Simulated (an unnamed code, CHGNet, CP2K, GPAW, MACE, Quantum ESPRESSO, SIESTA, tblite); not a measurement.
# tblite runs on random packing of P38S62 (at. %) (64 atoms)

How near does tblite come to plane waves for random packing of P38S62 (at. %) (64 atoms)?

Program: tblite 0.8.0. Level of theory: the method is named at each step. Results are calculated unless marked as measured.

## (1) Starting point

The cell holds 64 atoms: 24 P and 40 S. Its edges and angles: a = 11.721 Å, b = 11.721 Å, c = 11.721 Å, α = 90.0°, β = 90.0°, γ = 90.0°. 64 atoms (24 P, 40 S) packed at random in a cube at 2.09 g/cm³ and pushed apart as soft spheres; a start for melting by ab initio MD, not an equilibrated structure. Then every atom was moved at random, 0.02 Å r.m.s. a Cartesian component.

The yardstick, on the same geometry:

| Quantity | Value |
| --- | --- |
| method | Kohn-Sham DFT, PBE, SSSP efficiency 1.3.0 pseudopotentials, plane waves (Quantum ESPRESSO 7.5); sssp-pbe-1.3.0-efficiency, cutoffs 45/360 Ry, Γ point |
| r.m.s. force component | 0.9503 eV/Å |
| longest force | 3.185 eV/Å |
| pressure | -8.767 GPa |
| time | 3.9 min on 4 MPI ranks of Arm Neoverse V2, shared host |
| CPU time | 16 min |

## (2) GFN1-xTB

Method: GFN1-xTB tight binding, diagonalisation.

run.py reads:

```python
import numpy as np
from ase.io import read
from tblite.ase import TBLite

atoms = read("structure.xyz")
atoms.calc = TBLite(method="GFN1-xTB", electronic_temperature=580, accuracy=1.0, max_iterations=250, mixer_damping=0.4, verbosity=1)
energy = atoms.get_potential_energy()
forces = atoms.get_forces()
print(f"energy {energy:.6f} eV")
print("forces (eV/A)")
for i, (a, f) in enumerate(zip(atoms, forces)):
    print(f"{i:4d} {a.symbol:2s} {f[0]:10.5f} {f[1]:10.5f} {f[2]:10.5f}")
stress = -atoms.get_stress(voigt=False) * 160.21766
print("stress (GPa, compression positive)")
for row in stress:
    print(" ".join(f"{x:10.4f}" for x in row))
print("charges (e)")
print(np.array2string(atoms.get_charges(), precision=4, suppress_small=True, max_line_width=110, threshold=100000))
```

structure.xyz reads:

```xyz
64
Lattice="11.72110 0.00000 0.00000 0.00000 11.72110 0.00000 0.00000 0.00000 11.72110" Properties=species:S:1:pos:R:3 pbc="T T T"
P 8.94226 8.89596 5.19749
P 3.87945 2.39427 3.82612
P 0.00609 1.68479 8.88506
P 0.91682 4.93599 11.35857
P 8.24017 6.43863 11.48433
P 5.43847 6.60085 2.47175
P 8.80946 8.02262 2.84342
P 7.36261 2.36438 11.58514
P 11.65113 2.45405 11.70586
P 9.90972 6.65254 8.97449
P 6.14537 0.21672 4.67695
P 10.95231 10.59001 4.85265
P 3.88801 5.43976 9.81759
P 7.44888 11.02276 11.38002
P 7.98183 3.85566 1.87256
P 9.60474 10.88140 2.88585
P 4.70684 9.99282 5.86723
P 1.87760 1.90984 7.16839
P 5.93779 8.81040 10.93532
P 3.97896 10.84987 8.97625
P 2.53774 8.75297 5.20827
P 2.52074 4.19826 6.16249
P 1.47475 5.93064 2.46167
P 2.07979 11.37392 4.28570
S 7.48451 2.17977 5.99288
S 5.96897 6.36608 10.54981
S 1.75840 4.95381 8.39055
S 7.64333 7.35487 6.78382
S 0.08052 3.34684 3.38365
S 4.49610 0.13749 2.03279
S 10.57818 11.30219 9.88980
S 1.71714 2.24400 1.82076
S 6.06262 8.87463 2.58427
S 4.82101 2.44666 6.26469
S 11.59393 10.87144 7.16183
S 11.44155 7.33577 5.27707
S 7.62680 4.67730 8.73351
S 2.87331 7.64251 8.51175
S 9.82732 4.46597 7.49353
S 6.07223 0.57023 7.07181
S 3.41717 4.66500 0.55652
S 8.80137 8.96817 7.96191
S 8.08369 11.00482 5.82890
S 11.22530 2.78646 6.33232
S 0.66658 8.33136 9.97044
S 3.50332 9.54344 3.19834
S 2.06033 10.85421 11.19764
S 10.14801 3.85601 10.03748
S 9.33468 0.77195 0.91612
S 6.52607 10.47116 8.94718
S 3.51422 5.12435 3.45995
S 4.45050 6.35354 7.30154
S 1.84490 11.29480 1.84853
S 7.72796 1.05033 9.18524
S 5.67993 3.75462 0.79258
S 2.20697 7.23122 11.72098
[... 4 atom lines left out ...]
S 5.53857 0.62579 10.53610
S 10.04838 1.09991 4.56056
S 5.52228 4.76521 5.81285
S 10.61264 7.71846 0.19633
```

The run is started by

```console
OMP_NUM_THREADS=1 python run.py > output.txt
```

The log of the run:

```text
------------------------------------------------------------
  cycle        total energy    energy error   density error
------------------------------------------------------------
      1     -195.0343507241  -1.9466777E+02   6.7512844E-01
      2     -39.26087372677   1.5577348E+02   1.9808825E+00
      3     -136.1664862721  -9.6905613E+01   8.3936485E-01
      4     -189.4386268512  -5.3272141E+01   5.6446272E-01
      5     -193.7796453701  -4.3410185E+00   5.5536202E-01
      6     -190.1403000539   3.6393453E+00   5.1296985E-01
      7     -204.4612063960  -1.4320906E+01   3.0511434E-01
      8     -206.4745435126  -2.0133371E+00   2.3380756E-01
      9     -206.4748357191  -2.9220642E-04   2.4537924E-01
     10     -208.4257913545  -1.9509556E+00   1.6439942E-01
     11     -207.7507089669   6.7508239E-01   1.8137022E-01
     12     -208.2457860290  -4.9507706E-01   1.6173205E-01
     13     -208.7391958282  -4.9340980E-01   1.4078809E-01
     14     -208.7280446750   1.1151153E-02   1.2923871E-01
     15     -208.9818688075  -2.5382413E-01   1.1080164E-01
     16     -209.2847181805  -3.0284937E-01   8.0964817E-02
     17     -209.3606193762  -7.5901196E-02   7.4336895E-02
     18     -209.5471983436  -1.8657897E-01   4.7032735E-02
     19     -209.6421438356  -9.4945492E-02   1.9780882E-02
     20     -209.6462106562  -4.0668207E-03   1.5931310E-02
     21     -209.6517589848  -5.5483286E-03   1.1585169E-02
     22     -209.6508555955   9.0338931E-04   1.1626735E-02
     23     -209.6560091386  -5.1535431E-03   6.9857454E-03
     24     -209.6574427460  -1.4336074E-03   4.3746320E-03
[...]
32     -209.6587011491  -4.7480715E-06   4.0240601E-04
     33     -209.6587042720  -3.1228481E-06   3.0649301E-04
     34     -209.6587061167  -1.8447283E-06   2.2901961E-04
     35     -209.6587086562  -2.5395139E-06   7.2486275E-05
     36     -209.6587087360  -7.9756347E-08   6.3412137E-05
     37     -209.6587088136  -7.7655727E-08   5.1626927E-05
     38     -209.6587089288  -1.1516408E-07   2.2453836E-05
     39     -209.6587089472  -1.8439465E-08   1.3287440E-05
------------------------------------------------------------
energy -5705.104063 eV
forces (eV/A)
   0 P     0.01751   -0.35655    0.83724
   1 P    -0.34138   -1.05339   -0.53683
   2 P    -1.04866   -1.36432    0.22992
   3 P     1.23773   -0.12383    1.52874
   4 P     1.10182    0.61876   -1.14458
   5 P     0.19971    1.70022    0.31235
   6 P    -0.83749    1.19744    1.59437
   7 P    -0.31197    0.30579    1.28821
   8 P     0.48752    1.68470   -1.38089
   9 P    -2.30126   -0.63371    0.31855
  10 P     0.46581   -1.15905    3.42319
  11 P     0.29408    1.82173    1.88898
  12 P    -1.13735   -0.13296   -1.27437
  13 P    -0.92109    1.82111   -2.75228
  14 P    -1.28061    0.65753   -2.14871
  15 P     1.06834    0.80335   -0.08505
  16 P    -1.07610    0.93691   -1.01439
  17 P    -2.84354    1.90580   -0.33472
  18 P     1.06740   -0.03890   -1.28064
  19 P     2.00456    0.04269    1.61027
  20 P     1.54165    1.85110   -1.32166
  21 P     0.03909   -0.02133    2.60830
  22 P     1.03837   -1.60040    0.01394
  23 P     0.57084   -2.64253   -0.81718
[...]
56 S    -0.14657    0.66169   -1.71842
  57 S    -0.60459    1.38702   -0.29082
  58 S     0.00884    2.51073    0.89180
  59 S    -2.66789    1.33544   -0.83244
  60 S     1.08353   -0.19148    0.53963
  61 S     1.31900   -2.13775   -0.60534
  62 S    -1.98034   -0.46194    1.47606
  63 S    -0.46609   -0.10789   -0.85926
stress (GPa, compression positive)
  -19.1384    -2.0136    -0.6720
   -2.0136   -21.2652    -0.3763
   -0.6720    -0.3763   -20.6823
charges (e)
[ 0.1584  0.1292  0.1693  0.1325  0.1285  0.1431  0.0996  0.1781  0.124   0.1989  0.1659  0.1613  0.2426
  0.1837  0.0964  0.1359  0.04    0.0746  0.1128  0.1238  0.1332  0.186   0.1735  0.1028 -0.0676 -0.0998
 -0.1467 -0.0877 -0.1245 -0.1789 -0.1283 -0.0785 -0.146  -0.0257 -0.1719 -0.1751 -0.1145 -0.1056  0.0267
  0.0354 -0.0121 -0.0561 -0.0936 -0.0638 -0.0062 -0.0457 -0.1417 -0.1346 -0.1506 -0.0353 -0.0733 -0.0876
  0.0791 -0.0506 -0.1099 -0.0845 -0.1555 -0.135  -0.1013  0.0042 -0.0323 -0.0902 -0.0806 -0.1484]
```

Banners, paths, timers and routine set-up lines are dropped from the logs unmarked, and long logs keep their key lines alone; longer cuts are marked.

Numbers from this run, and their distance from the reference:

```yaml
r_m_s_force_component: 1.439 eV/Å
r_m_s_difference_of_force_components: 603.1 meV/Å
longest_difference_of_force_vectors: 1801 meV/Å
force_difference_over_r_m_s_force: 63.47 %
slope_of_forces_against_the_reference_s: 1.445
correlation_of_force_components: 0.9543
pressure: -20.36 GPa
pressure_difference: -11.59 GPa
```

Length of the force difference by element (eV/Å):

```csv
element,atoms,mean,most
P,24,0.91,1.5
S,40,1.0,1.8
```

A closer look about P7, picked at random: 10 atoms, nearest first, numbered in the order of the input, with positions taken from that point.

```csv
atom,x,y,z,distance (Å),Mulliken charge (e),Fx,Fy,Fz (eV/Å)
P7,0.00,0.00,0.00,0.00,0.10,-0.84,1.20,1.59
P1,0.13,0.87,2.35,2.51,0.16,0.02,-0.36,0.84
S33,-2.75,0.85,-0.26,2.89,-0.15,-0.02,-3.93,0.08
P16,0.80,2.86,0.04,2.97,0.14,1.07,0.80,-0.09
S57,0.64,-2.82,1.19,3.12,-0.16,-0.15,0.66,-1.72
S64,1.80,-0.30,-2.65,3.22,-0.15,-0.47,-0.11,-0.86
P5,-0.57,-1.58,-3.08,3.51,0.13,1.10,0.62,-1.14
S36,2.63,-0.69,2.43,3.65,-0.18,0.98,-0.07,-0.45
S58,3.37,1.16,-0.82,3.66,-0.14,-0.60,1.39,-0.29
P6,-3.37,-1.42,-0.37,3.68,0.14,0.20,1.70,0.31
```

Atoms are counted from 1 here, from 0 in the log.

Forces lie 63 % from the reference's.

## (3) Dynamics at 600 K (GFN1-xTB)

Method: GFN1-xTB tight binding, diagonalisation.

run.py reads:

```python
import numpy as np
from ase.io import read
from ase import units
from ase.md.langevin import Langevin
from ase.md.velocitydistribution import MaxwellBoltzmannDistribution
from tblite.ase import TBLite

atoms = read("structure.xyz")
atoms.calc = TBLite(method="GFN1-xTB", electronic_temperature=580, accuracy=1.0, max_iterations=250, mixer_damping=0.4, verbosity=0)
MaxwellBoltzmannDistribution(atoms, temperature_K=600, rng=np.random.default_rng(172))
dyn = Langevin(atoms, 2.0 * units.fs, temperature_K=600, friction=0.01 / units.fs, trajectory="path.traj", logfile="-", rng=np.random.default_rng(172 + 1000))
dyn.run(150)
print("finished")
```

structure.xyz is that of step 2.

The run is started by

```console
OMP_NUM_THREADS=2 python run.py > output.txt
```

The log of the run:

```text
  MaxwellBoltzmannDistribution(atoms, temperature_K=600, rng=np.random.default_rng(172))
  warnings.warn(msg, FutureWarning)
Time[ps]      Etot[eV]     Epot[eV]     Ekin[eV]    T[K]
0.0000       -5700.6020   -5705.1041       4.5021   544.2
0.0020       -5700.3907   -5705.1297       4.7389   572.8
0.0040       -5700.5466   -5705.5877       5.0411   609.4
0.0060       -5700.3216   -5706.5023       6.1808   747.1
0.0080       -5700.4547   -5707.8788       7.4241   897.4
0.0100       -5700.5051   -5709.7101       9.2050  1112.7
0.0120       -5700.4753   -5711.9767      11.5013  1390.3
0.0140       -5701.0855   -5714.6453      13.5598  1639.1
0.0160       -5701.5591   -5717.6296      16.0705  1942.6
0.0180       -5701.9289   -5720.8599      18.9309  2288.4
0.0200       -5702.7116   -5724.2013      21.4897  2597.7
0.0220       -5703.4172   -5727.4908      24.0736  2910.0
0.0240       -5704.2263   -5730.5898      26.3634  3186.8
0.0260       -5704.7600   -5733.4664      28.7063  3470.0
0.0280       -5705.5862   -5736.1478      30.5616  3694.3
0.0300       -5706.6539   -5738.6414      31.9875  3866.7
0.0320       -5707.2090   -5740.6956      33.4866  4047.9
0.0340       -5708.7488   -5742.0011      33.2524  4019.6
0.0360       -5709.9687   -5742.5027      32.5340  3932.7
0.0380       -5711.0888   -5742.5938      31.5050  3808.3
0.0400       -5712.4379   -5742.9758      30.5379  3691.4
0.0420       -5713.2733   -5744.3213      31.0480  3753.1
0.0440       -5714.5359   -5746.5854      32.0495  3874.2
0.0460       -5716.1502   -5748.8415      32.6913  3951.7
[...]
0.2860       -5770.6215   -5779.3390       8.7175  1053.8
0.2880       -5770.7367   -5779.3303       8.5936  1038.8
0.2900       -5770.8973   -5779.3819       8.4846  1025.6
0.2920       -5770.9059   -5779.4757       8.5698  1035.9
0.2940       -5770.9565   -5779.5675       8.6110  1040.9
0.2960       -5771.2671   -5779.6672       8.4001  1015.4
0.2980       -5771.2141   -5779.7514       8.5374  1032.0
0.3000       -5771.4059   -5779.8571       8.4512  1021.6
finished
```

Hardware: 2 threads.

Rows from the run:

```csv
time (fs),T (K),potential (meV/atom)
0.0,544,0.0
20.0,2598,-298.4
40.0,3691,-591.7
60.0,3660,-755.1
80.0,2618,-762.6
100.0,2813,-894.9
120.0,2266,-923.4
140.0,1616,-918.5
160.0,1721,-1009.9
180.0,1704,-1069.1
200.0,1397,-1096.9
220.0,1201,-1106.4
240.0,1209,-1123.7
260.0,1208,-1146.2
280.0,1054,-1159.5
300.0,1022,-1168.0
```

Mean square displacement from the first frame to the last: P 1.5 Å², S 2.2 Å².

The mean square displacement by time lag:

```csv
time lag (fs),P (Å²),S (Å²)
2.0,6.7e-4,6.0e-4
8.0,0.0105,0.00949
14.0,0.0308,0.0282
20.0,0.0588,0.0548
32.0,0.126,0.123
38.0,0.160,0.161
44.0,0.192,0.199
50.0,0.223,0.238
56.0,0.253,0.278
62.0,0.282,0.319
68.0,0.312,0.362
82.0,0.380,0.467
88.0,0.409,0.514
94.0,0.437,0.561
100.0,0.466,0.609
106.0,0.495,0.656
112.0,0.523,0.702
118.0,0.551,0.748
130.0,0.603,0.834
136.0,0.628,0.875
142.0,0.651,0.914
150.0,0.682,0.965
```

## (4) Local order late in the run (GFN1-xTB)

The g(r) is a mean over frames of the second half; bonds, counts and rings are those of the last frame.

Density 2.09 g/cm³, 25.16 Å³ an atom.

Mean of 14 frames. Pair distribution functions g(r), in bins of 0.2 Å:

```csv
r (Å),total,S-S,S-P,P-P
1.70,0.02,0.00,0.05,0.00
1.90,0.55,0.09,1.08,0.04
2.10,2.38,1.11,3.81,1.11
2.30,1.65,0.78,2.25,2.02
2.50,0.80,0.33,1.09,1.13
2.70,0.55,0.36,0.69,0.60
2.90,0.66,0.59,0.80,0.38
3.10,0.94,1.31,0.75,0.59
3.30,0.98,1.47,0.69,0.58
3.50,1.06,1.31,0.97,0.66
3.70,1.02,0.93,1.10,1.00
3.90,1.00,0.91,1.10,0.91
4.10,0.94,0.87,0.92,1.20
4.30,0.94,0.93,0.92,1.01
4.50,1.00,1.15,0.95,0.78
4.70,1.02,1.09,0.96,1.03
4.90,1.10,1.25,0.94,1.19
5.10,1.05,1.16,0.98,0.99
5.30,0.97,0.92,1.02,0.93
5.50,0.99,0.95,0.99,1.06
5.70,1.02,0.96,1.04,1.14
```

## (5) Outcome

```yaml
force_difference_from_the_reference: tblite GFN1-xTB, 63 %
mean_temperature_second_half_gfn1_xtb: 1317 K
```

**Reading.** Tight binding differs by 63 % (tblite GFN1-xTB); it is another model, with fitted parameters of its own, and the xTB methods hold dispersion. tblite GFN1-xTB: at 63 %, too far off to be of use; its pressure misses by -11.6 GPa. The trajectory (GFN1-xTB): over the second half of 300 fs the temperature averages 1317 K, falling from about 1678 to 1064 K (means over the first and last quarter of that half). From first frame to last S has the largest mean square displacement, 2.2 Å² at the end; the farthest move is 2.87 Å. The run spans 0.30 ps, too short for its means to be equilibrium values. Periodic xTB results under one method name differ between programs and library versions. The reference's pressure holds the uncorrected Pulay stress of its 45 Ry basis, so small pressure differences, and their order, may be the reference's own error. The reference's pressure of -8.8 GPa belongs to a cell and atoms that aren't relaxed at this level. The electronic-structure runs sample only Γ, in a cell whose shortest periodic width is 12 Å, which is coarse for a cell with partly filled levels.

[Also dropped from logs without a mark: logging warnings of Python, and SIESTA's first energy breakdown and zero terms.]

[Logs are printed without paths, hosts, clocks, repeated set-up lines and the standing remarks that a program may print on its own settings, such as how far it seeks lower states.]

[Hosts, paths, dates, database ids (printed as entryN), source tags and the programs' standing remarks are cut or masked in the printed files.]
